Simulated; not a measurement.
Records of electronic-structure calculations.

```
! title: YAlSe3 (model cell, started as cubic perovskite with Al in the octahedra): from the cell to its phonons
! method: DFT PBEsol, scalar-relativistic, plane waves, PAW; PAW set soft_1
! program: unnamed code
! settings of one run: cutoff 420 eV, 8×8×8 k-mesh, 2×2×2 q-mesh, Methfessel-Paxton occupations, smearing width 0.2 eV, PAW set soft 1
! cost: 4 runs, 7.6 min in all on 4 threads of Arm Neoverse V1, shared host (the runs of this entry)
! notes: The structure was built from a prototype and need not be the compound’s stable phase. The program’s warnings: vibrations at or below zero. With no gap, or one that is small against the smearing, the frequencies hang on the k mesh and the smearing, most of all near Kohn anomalies. The PAW files were made for PBE and serve the other functionals too. The starting cell was built on a prototype and not taken from a measurement, so the phase need not exist. These are harmonic frequencies at zero temperature: anharmonic shifts, linewidths and thermal expansion are left out.
! space group after relaxation (within 0.01 Å): Pm-3m
! volume per atom: 22.6 Å³
! electronic character: no gap on this mesh
! highest optical mode at the zone centre (no LO-TO term): 346 cm⁻¹
! lowest optical zone-centre mode: -126 cm⁻¹
! lowest mode on the q mesh (acoustic modes at Γ apart): -167 cm⁻¹
! highest frequency on the path or at a solved wavevector: 354 cm⁻¹
! imaginary modes on the 2×2×2 q mesh: yes
CELL_PARAMETERS angstrom
4.83233 0.00000 0.00000
0.00000 4.83233 0.00000
0.00000 0.00000 4.83233
ATOMIC_POSITIONS crystal
Y 0.00000 0.00000 0.00000
Al 0.50000 0.50000 0.50000
Se 0.50000 0.50000 0.00000
Se 0.50000 0.00000 0.50000
Se 0.00000 0.50000 0.50000
```

[Logs are printed without paths, hosts, clocks, repeated set-up lines and the standing remarks that a program may print on its own settings, such as how far it seeks lower states.]

[Hosts, paths, dates, database ids (printed as entryN), source tags and the programs' standing remarks are cut or masked in the printed files.]
